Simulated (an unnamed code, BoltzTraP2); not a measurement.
# Band extrema and thermoelectric coefficients of KScSe2 (invented, CuAu-ordered zincblende type)

Aim: where do the bands of KScSe2 (invented, CuAu-ordered zincblende type) have their extrema, how heavy are electrons and holes, and what Seebeck coefficient follows?

Program: the unnamed code. Level of theory: DFT PBE, scalar-relativistic, plane waves, PAW. Results are calculated unless marked as measured.

**1. The structure**

It takes space group P-4m2 (No. 115, tetragonal). The conventional cell has a = 4.989 Å, b = 4.989 Å, c = 7.055 Å, α = 90.00°, β = 90.00°, γ = 90.00°. Nearest to K lie 4 Se at 3.05 Å. Nearest to Sc lie 4 Se at 3.05 Å. Nearest to Se lie 2 K at 3.05 Å and 2 Sc at 3.05 Å. Farther neighbours and most contacts between anions are not listed.

**2. A first look on a coarse mesh**

A cheap first run: it tells metal from semiconductor and sets the mesh and the occupations of what follows.

File input.yaml:

```yaml
crystal:
  lattice:
    - [4.98879, 0.0, 0.0]
    - [0.0, 4.98879, 0.0]
    - [0.0, 0.0, 7.05522]
  atoms:
    - { symbol: K, position: [0.0, 0.0, 0.0] }
    - { symbol: Sc, position: [0.5, 0.5, 0.5] }
    - { symbol: Se, position: [0.0, 0.5, 0.25] }
    - { symbol: Se, position: [0.5, 0.0, 0.75] }
kpoints:
  mp_grid: { grid: [4, 4, 4] }
hamiltonian:
  xc: pbe
scf:
  occupations: { method: gaussian, width: 0.1 }
output:
  forces: true
  stress: true
  eigenvalues: true
```

On the command line:

```sh
$ dft run input.yaml --threads 2 --pin off --max-ram 5120MiB --backend cpu --events-out ev --progress --plain --runs-dir out
```

Numbers of over 12 decimals in the logs are rounded to 6 here.

The program printed:

```text
Engine: dft, aarch64-unknown-linux-gnu
Pseudopotentials: kind: paw
Pseudopotential: K, paw, valence charge 9, recommended cutoff 420 eV (normal), K.paw
Pseudopotential: Sc, paw, valence charge 11, recommended cutoff 420 eV (normal), Sc.paw
Pseudopotential: Se, paw, valence charge 16, recommended cutoff 420 eV (normal), Se.paw
Functional definition: PBE
  parameter kappa = 0.804
  parameter beta = 0.066725
  exchange = pbe_x(kappa = kappa, mu = beta*pi^2/3)
  correlation = pbe_c(beta = beta)
Crystal: 4 atoms, lattice volume = 175.590 Å³
Basis set: ecut = 420 eV, 3411 PW (Γ), exchange–correlation on 72×72×96 points (8 copies of the dense FFT grid, shifted against one another)
Bands: 32, of which v1, the nominal top of the filled ones, is band 26 counted from 1 (25 counted from 0)
Symmetry: 8 space group operations
Space group: P-4m2 (ITA 115), of the structure as read, at distance tolerance 5.6e-5 Å
k-points: 18 of 64 (time reversal used)
Non-local potential: K, projectors of the file, l = 0: 3, l = 1: 2, l = 2: 2
Non-local potential: Sc, projectors of the file, l = 0: 3, l = 1: 2, l = 2: 3, l = 3: 1
Non-local potential: Se, projectors of the file, l = 0: 2, l = 1: 2, l = 2: 3, l = 3: 1
PAW form: soft (Blöchl's): semilocal exchange-correlation on the pseudo side does not see the compensation charge
PAW one-centre angular grid: K, 110 points (default); XC on 64 Gauss nodes
PAW one-centre angular grid: Sc, 590 points (default); XC on 64 Gauss nodes
PAW one-centre angular grid: Se, 590 points (default); XC on 64 Gauss nodes
Initial density: superposition of atomic densities (neutral atoms: chi_scale 0, normalization atom), corrected by the library's trained network
Initial wavefunctions: pseudopotential atomic-orbital guess
Functional: x = pbe(κ = 0.804, μ = 0.219515), c = pbe(β = 0.066725)
SCF iter   1: F=—  HF=-14615.251363 eV  |F-HF|=—  |Δ(HF+E_count)|=         —  Δρ=2.06e-3  dr2=1.04e-2  ethr=1.77e-3  ⟨swp⟩=5.8  Hψ=2327  notcnv=0
preconditioner: auto → Resta (q_TF=auto, 2.227 Å⁻¹)  ε∞=3.8  [insulator: Δε(μ)=1.510 eV  Ē_g=7.890 eV  σ=0.100 eV  W_gap=1.00  n_scr=36 (ndim 8)  ℏωp=13.1 eV  f_vac=0.268  D(μ)=0.00/eV (n_scr^D=0)  ε∞_Penn≈3.8]
SCF iter   2: F=—  HF=-14615.251524 eV  |F-HF|=—  |Δ(HF+E_count)|=   1.62e-4  Δρ=1.18e-3  dr2=6.18e-3  ethr=2.01e-5  ⟨swp⟩=2.0  Hψ=833  notcnv=0
SCF iter   3: F=—  HF=-14615.252095 eV  |F-HF|=—  |Δ(HF+E_count)|=   5.71e-4  Δρ=8.66e-4  dr2=2.41e-3  ethr=1.19e-5  ⟨swp⟩=2.0  Hψ=644  notcnv=0  defer=1
SCF iter   4: F=—  HF=-14615.252769 eV  |F-HF|=—  |Δ(HF+E_count)|=   6.74e-4  Δρ=2.34e-4  dr2=1.74e-4  ethr=4.63e-6  ⟨swp⟩=2.0  Hψ=666  notcnv=0
SCF iter   5: F=—  HF=-14615.253088 eV  |F-HF|=—  |Δ(HF+E_count)|=   3.19e-4  Δρ=5.63e-5  dr2=1.15e-5  ethr=3.34e-7  ⟨swp⟩=2.0  Hψ=702  notcnv=0
SCF iter   6: F=—  HF=-14615.253039 eV  |F-HF|=—  |Δ(HF+E_count)|=   4.94e-5  Δρ=1.36e-5  dr2=5.49e-7  ethr=2.21e-8  ⟨swp⟩=2.0  Hψ=696  notcnv=0
SCF iter   7: F=—  HF=-14615.253039 eV  |F-HF|=—  |Δ(HF+E_count)|=   8.38e-7  Δρ=5.55e-6  dr2=1.13e-7  ethr=1.92e-10  ⟨swp⟩=8.3  Hψ=2420  notcnv=0
SCF iter   8: F=-14615.253040 eV  HF=-14615.253040 eV  |F-HF|=3.77e-8  |Δ(HF+E_count)|=   1.07e-7  Δρ=2.65e-6  dr2=1.88e-8  ethr=1.92e-10  ⟨swp⟩=5.0  Hψ=1992  notcnv=0
SCF 1 converged in 8 iterations: F = -14615.253040 eV  dr2 = 1.88e-8
  greatest PAW one-centre occupation: 1.000 electrons in one spin orbital (limit 2), on the Se atom at site 3 (counted from 0), in its partial waves of l = 2
SCF converged after 8 iterations
Free energy (F): -14615.253040 eV
Harris-Foulkes:  -14615.253040 eV  (|F-HF|=3.77e-8)
Internal energy: -14615.253040 eV  (E = F + TS)
E sigma→0 (E₀):  -14615.253040 eV
Fermi energy:    2.526163 eV
--- Per-component energies (eV) ---
  E_band       = -1276.658162
  E_kinetic    = 743.085310
  E_local      = -8064.010246  (includes V_loc(G=0)·N_el)
  E_nonlocal   = -1097.814249
  E_hartree    = 3666.963187
  E_xc         = -444.577685
  E_vxc        = -485.708715  (∫ρ·V_xc dr)
  E_paw        = -5559.206997  (= ΣΔE_a)
  E_vpaw       = 293.864957  (= ΣTr[D̂ρ^β])
  E_aug_tail   = -0.001177  (compensation charges beyond the density's cutoff)
  E_ewald      = -3859.691182
  E_smearing   = -0.000000  (= −TS)
  E_closure    = 0.000000  (closes the sum)
  Σ components = -14615.253040   (vs F -14615.253040, Δ=0.00e0)
--- Forces (eV/Å), atoms counted from 1 ---
  atom   1  K     -0.00000000     0.00000000     0.00000000
  atom   2  Sc    -0.00000000     0.00000000     0.00000000
  atom   3  Se    -0.00000000     0.00000000     2.25167908
  atom   4  Se     0.00000000    -0.00000000    -2.25167908
  max |Σ_I F_I| component: 2.49e-16 eV/Å
--- Stress (GPa, compression-positive) ---
       -5.053831       0.000000      -0.000000
        0.000000      -5.053831      -0.000000
       -0.000000      -0.000000      -4.331398
  P = ⅓ Tr σ = -4.8130 GPa (-48.130 kbar)
--- Band table (eV; the first three rows and the last of 18) ---
  k-point 0: bands = [... 22 lower, 0.8511, 1.1842, 1.6597, 1.6597, 3.2992, 3.4560, 3.8776, 4.1789, ... 2 higher]
  k-point 1: bands = [... 22 lower, 0.8491, 1.0102, 1.6568, 1.6568, 3.2830, 3.4569, 3.9043, 4.2006, ... 2 higher]
  k-point 2: bands = [... 22 lower, 0.8470, 0.8470, 1.6539, 1.6539, 3.2741, 3.4578, 3.9405, 4.2135, ... 2 higher]
  k-point 17: bands = [... 22 lower, 1.1355, 1.2648, 1.2648, 1.3721, 3.3041, 3.3041, 3.4646, 3.6003, ... 2 higher]
```

Wall time 6.3 s (2 threads of Arm Neoverse V1, shared host); peak memory 0.41 GiB.

Reading the cycles: dr2 is the Hartree energy of the density residual (eV), the measure of convergence; HF is the Harris–Foulkes estimate of the energy, which meets the free energy F at convergence.

A gap read on the k-mesh alone can miss the band edges.

Numbers from this step:

| Quantity | Value |
| --- | --- |
| free energy | -14615.2530 eV |
| pressure | -4.813 GPa |
| energy per atom | -3653.8133 eV |
| volume per atom | 43.90 Å³ |
| VBM k | -0.5, -0.5, 0 |
| CBM k | 0.25, 0.25, 0 |
| gap on the ground-state mesh | 1.460 eV |
| direct gap on the ground-state mesh | 1.537 eV |

Force by atom:

| atom | x (eV/Å) | y (eV/Å) | z (eV/Å) | size |
| --- | --- | --- | --- | --- |
| K1 | 0.00 | 0.00 | 0.00 | 0.00 |
| Sc2 | 0.00 | 0.00 | 0.00 | 0.00 |
| Se3 | 0.00 | 0.00 | 2.25 | 2.25 |
| Se4 | 0.00 | 0.00 | -2.25 | 2.25 |

The cell starts stretched (-4.8 GPa), and the mesh shows a gap of 1.46 eV.

**3. Rough relaxation**

The start is far from rest, so a rough relaxation on the coarse mesh comes first.

Edit input.yaml of step 2 so:

```diff
@@ -20 +20,6 @@
   eigenvalues: true
+relax:
+  adjacent_minimum: "off"
+  f_tol: 0.05
+  max_steps: 80
+  cell: { stress_tol: 0.5 }
```

The program printed:

```text
[...]
Crystal: 4 atoms, lattice volume = 175.590 Å³
Basis set: ecut = 420 eV, 3411 PW (Γ), exchange–correlation on 72×72×96 points (8 copies of the dense FFT grid, shifted against one another)
Bands: 32, of which v1, the nominal top of the filled ones, is band 26 counted from 1 (25 counted from 0)
Symmetry: 8 space group operations
[...]
k-points: 18 of 64 (time reversal used)
[...]
SCF iter   1: F=—  HF=-14615.251363 eV  |F-HF|=—  |Δ(HF+E_count)|=         —  Δρ=2.06e-3  dr2=1.04e-2  ethr=1.77e-3  ⟨swp⟩=5.8  Hψ=2327  notcnv=0
[...]
SCF iter   8: F=-14615.253040 eV  HF=-14615.253040 eV  |F-HF|=3.77e-8  |Δ(HF+E_count)|=   1.07e-7  Δρ=2.65e-6  dr2=1.88e-8  ethr=1.92e-10  ⟨swp⟩=4.9  Hψ=1972  notcnv=0
SCF 1 converged in 8 iterations: F = -14615.253040 eV  dr2 = 1.88e-8
[...]
relax step   1: F+E_penalty+E_count = -14615.25303959 eV  Δ(F+E_penalty+E_count) = +0.000e0 eV  max|allowed force component| = 2.252e0 eV/Å  Δτ_max = 0.0000 Å  P = -4.813 GPa  Ω = 175.590 Å³  (8 SCF iters, dr2 threshold 1.00e-7 eV, accepted)
Crystal: 4 atoms, lattice volume = 167.641 Å³
Basis set: ecut = 420 eV, 3299 PW (Γ), exchange–correlation on 72×72×96 points (8 copies of the dense FFT grid, shifted against one another)
[...]
iter 1 solved again at ethr=3.54e-4 eV; its pass at ethr=3.10e-3 eV (dr2=1.84e-1 eV) is discarded
[...]
SCF iter   8: F=-14616.242376 eV  HF=-14616.242376 eV  |F-HF|=2.02e-7  |Δ(HF+E_count)|=   8.94e-7  Δρ=6.71e-6  dr2=1.54e-7  ethr=7.69e-10  ⟨swp⟩=5.9  Hψ=2215  notcnv=0
SCF 2 converged in 8 iterations: F = -14616.242376 eV  dr2 = 1.54e-7
[...]
relax step   2: F+E_penalty+E_count = -14616.24237593 eV  Δ(F+E_penalty+E_count) = -9.893e-1 eV  max|allowed force component| = 1.606e0 eV/Å  Δτ_max = 0.1950 Å  P = -4.476 GPa  Ω = 167.641 Å³  energy of the carried Pulay correction = +3.004e-4 eV  (8 SCF iters, dr2 threshold 4.00e-7 eV, accepted)
Crystal: 4 atoms, lattice volume = 156.513 Å³
Basis set: ecut = 420 eV, 3031 PW (Γ), exchange–correlation on 72×72×96 points (8 copies of the dense FFT grid, shifted against one another)
[...]
SCF iter   8: F=-14617.017110 eV  HF=-14617.017110 eV  |F-HF|=1.76e-7  |Δ(HF+E_count)|=   3.69e-6  Δρ=4.87e-6  dr2=6.85e-8  ethr=7.69e-10  ⟨swp⟩=6.3  Hψ=2331  notcnv=0
SCF 3 converged in 8 iterations: F = -14617.017110 eV  dr2 = 6.85e-8
relax step   3: F+E_penalty+E_count = -14617.01710984 eV  Δ(F+E_penalty+E_count) = -7.747e-1 eV  max|allowed force component| = 7.635e-1 eV/Å  Δτ_max = 0.1949 Å  P = -2.964 GPa  Ω = 156.513 Å³  energy of the carried Pulay correction = +7.632e-4 eV  (8 SCF iters, dr2 threshold 4.00e-7 eV, accepted)
[...]
relax step   4: F+E_penalty+E_count = -14617.27713963 eV  Δ(F+E_penalty+E_count) = -2.600e-1 eV  max|allowed force component| = 5.071e-1 eV/Å  Δτ_max = 0.1718 Å  P = +0.974 GPa  Ω = 142.528 Å³  energy of the carried Pulay correction = +1.429e-3 eV  (8 SCF iters, dr2 threshold 4.00e-7 eV, accepted)
[...]
relax step   5: F+E_penalty+E_count = -14617.32710559 eV  Δ(F+E_penalty+E_count) = -4.997e-2 eV  max|allowed force component| = 8.019e-2 eV/Å  Δτ_max = 0.0655 Å  P = -0.181 GPa  Ω = 145.013 Å³  energy of the carried Pulay correction = +1.303e-3 eV  (7 SCF iters, dr2 threshold 4.00e-7 eV, accepted)
[...]
relax step   6: F+E_penalty+E_count = -14617.36466728 eV  Δ(F+E_penalty+E_count) = -3.756e-2 eV  max|allowed force component| = 6.239e-2 eV/Å  Δτ_max = 0.0394 Å  P = -0.323 GPa  Ω = 144.527 Å³  energy of the carried Pulay correction = +1.327e-3 eV  (7 SCF iters, dr2 threshold 4.00e-7 eV, accepted)
[...]
relax step   7: F+E_penalty+E_count = -14617.40076991 eV  Δ(F+E_penalty+E_count) = -3.610e-2 eV  max|allowed force component| = 1.367e-1 eV/Å  Δτ_max = 0.0378 Å  P = -0.189 GPa  Ω = 142.216 Å³  energy of the carried Pulay correction = +1.445e-3 eV  (8 SCF iters, dr2 threshold 4.00e-7 eV, accepted)
[...]
relax step   8: F+E_penalty+E_count = -14617.40401205 eV  Δ(F+E_penalty+E_count) = -3.242e-3 eV  max|allowed force component| = 3.418e-3 eV/Å  Δτ_max = 0.0159 Å  P = +0.063 GPa  Ω = 141.818 Å³  energy of the carried Pulay correction = +1.466e-3 eV  (6 SCF iters, dr2 threshold 4.00e-7 eV, accepted)
Basis set: ecut = 420 eV, 2777 PW (Γ), exchange–correlation on 60×60×108 points (8 copies of the dense FFT grid, shifted against one another)
[...]
SCF iter   6: F=-14617.403156 eV  HF=-14617.403156 eV  |F-HF|=5.64e-9  |Δ(HF+E_count)|=   8.67e-8  Δρ=8.31e-7  dr2=2.47e-9  ethr=7.69e-12  ⟨swp⟩=4.0  Hψ=1677  notcnv=0
SCF 9 converged in 6 iterations: F = -14617.403156 eV  dr2 = 2.47e-9
relax step   9: F+E_penalty+E_count = -14617.40315593 eV  Δ(F+E_penalty+E_count) = +8.561e-4 eV  max|allowed force component| = 3.590e-3 eV/Å  Δτ_max = 0.0000 Å  P = +0.059 GPa  Ω = 141.818 Å³  stress off target by 8.65e-2 GPa  SCF on the basis re-selected at this cell (its energy is not comparable with the rows above)  (6 SCF iters)
basis re-selected at this cell: Δ(F+E_penalty+E_count) = +8.561e-4 eV, ΔP = -0.003 GPa vs the last step (what re-selecting the basis moved, of the pressure what is left beyond the Pulay correction that the steps carried, after the strain that the cell walked since its last selection, with what the two solves' SCF thresholds leave and, on support functions, any second-order correction that the steps lacked; it is no measure of the basis error at this ecutwfc). The dense FFT grid was sized anew with the basis: this SCF ran on 30×30×54 points, the steps before it on 36×36×48, so part of this shift can come from that change (see relax.cell in the input reference). [rest of the remark cut]
SCF converged after 6 iterations
Free energy (F): -14617.403156 eV
[...]
Internal energy: -14617.403156 eV  (E = F + TS)
E sigma→0 (E₀):  -14617.403156 eV
Fermi energy:    4.618142 eV
[...]
--- Forces (eV/Å), atoms counted from 1 ---
  atom   1  K      0.00000000     0.00000000    -0.00000000
  atom   2  Sc    -0.00000000    -0.00000000     0.00000000
  atom   3  Se     0.00000000     0.00000000    -0.00358976
  atom   4  Se     0.00000000     0.00000000     0.00358976
  max |Σ_I F_I| component: 1.82e-16 eV/Å
--- Stress (GPa, compression-positive) ---
        0.045481       0.000000      -0.000000
        0.000000       0.045481      -0.000000
       -0.000000      -0.000000       0.086533
  P = ⅓ Tr σ = 0.0592 GPa (0.592 kbar)
--- Band table (eV; the first three rows and the last of 18) ---
  k-point 0: bands = [... 22 lower, 2.2193, 2.3076, 3.4755, 3.4755, 6.2099, 6.3344, 6.3778, 6.9783, ... 2 higher]
  k-point 1: bands = [... 22 lower, 2.2216, 2.2216, 3.4684, 3.4684, 6.1552, 6.3782, 6.4831, 7.3105, ... 2 higher]
  k-point 2: bands = [... 22 lower, 2.2238, 2.2238, 3.4613, 3.4613, 6.1218, 6.3786, 6.6304, 7.8661, ... 2 higher]
  k-point 17: bands = [... 22 lower, 1.9977, 2.7619, 2.7619, 2.9675, 5.7644, 5.7644, 6.4173, 6.5052, ... 2 higher]
--- Relaxed structure (8 steps of the walk, 8 accepted, 1 SCFs on fresh bases) ---
  F+E_penalty+E_count = -14617.40315593 eV   max|allowed force component| = 3.590e-3 eV/Å   (the final SCF, on the basis selected at the relaxed cell)
  cell:  # Å, volume = 141.8177 Å³
    - [4.312940, 0, -6.743898629541684e-17]
    - [0, 4.312940, 0]
    - [-9.537320370092767e-17, 0, 7.624011]
  atoms:
    - { symbol: K, position: [0, 0, -9.83512052623055e-19] }
    - { symbol: Sc, position: [0.500000, 0.500000, 0.5] }
    - { symbol: Se, position: [-2.4195152933317936e-18, 0.500000, 0.311640] }
    - { symbol: Se, position: [0.500000, 0, 0.688360] }
```

The job ended after 53 s (2 threads; peak memory 0.44 GiB; 1.7 min of CPU time).

The steps of the relaxation:

| step | energy less that of the first step (eV) | largest force component (eV/Å) | pressure (GPa) | volume (Å³) |
| --- | --- | --- | --- | --- |
| 1 | 0.0000 | 2.2517 | -4.81 | 175.59 |
| 2 | -0.9893 | 1.6062 | -4.48 | 167.64 |
| 3 | -1.7641 | 0.7635 | -2.96 | 156.51 |
| 4 | -2.0241 | 0.5071 | 0.97 | 142.53 |
| 5 | -2.0741 | 0.0802 | -0.18 | 145.01 |
| 6 | -2.1116 | 0.0624 | -0.32 | 144.53 |
| 7 | -2.1477 | 0.1367 | -0.19 | 142.22 |
| 8 | -2.1510 | 0.0034 | 0.06 | 141.82 |
| 9* | -2.1501 | 0.0036 | 0.06 | 141.82 |

Relaxation steps marked * repeat the geometry before them on a plane-wave basis chosen anew for their cell, so energy and pressure can jump there.

The run keeps the 8 symmetry operations that it works with, so distortions that break them were not tested.

| cell as run | before | after | change |
| --- | --- | --- | --- |
| a (Å) | 4.989 | 4.313 | -13.5 % |
| b (Å) | 4.989 | 4.313 | -13.5 % |
| c (Å) | 7.055 | 7.624 | +8.1 % |
| volume (Å³/atom) | 43.90 | 35.45 | -19.2 % |

The atoms that moved most (Å, as changes of fractional coordinates times the final cell):

| atom | dx | dy | dz | length |
| --- | --- | --- | --- | --- |
| Se4 | 0.000 | 0.000 | -0.470 | 0.470 |
| Se3 | 0.000 | 0.000 | 0.470 | 0.470 |

The relaxed structure:

```xyz
4
Lattice="4.3129 0.0000 0.0000 0.0000 4.3129 0.0000 0.0000 0.0000 7.6240" Properties=species:S:1:pos:R:3 pbc="T T T"
K     0.0000    0.0000    0.0000
Sc    2.1565    2.1565    3.8120
Se    0.0000    2.1565    2.3759
Se    2.1565    0.0000    5.2481
```

This step gave:

```yaml
free_energy: -14617.4032 eV
pressure: 0.05917 GPa
energy_per_atom: -3654.3508 eV
volume_per_atom: 35.45 Å³
vbm_k: 0, 0, 0
cbm_k: -0.5, -0.5, -0.5
gap_on_the_ground_state_mesh: 2.289 eV
direct_gap_on_the_ground_state_mesh: 2.511 eV
```

The relaxation ends with a largest force component of 0.0036 eV/Å and a pressure of 0.06 GPa.

(Continued in part 2 of 4.)

[Launcher and loader lines and one remark on files are left out of these logs.]

[Logs are printed without paths, hosts, clocks, repeated set-up lines and the standing remarks that a program may print on its own settings, such as how far it seeks lower states.]

[Hosts, paths, dates, database ids (printed as entryN), source tags and the programs' standing remarks are cut or masked in the printed files.]
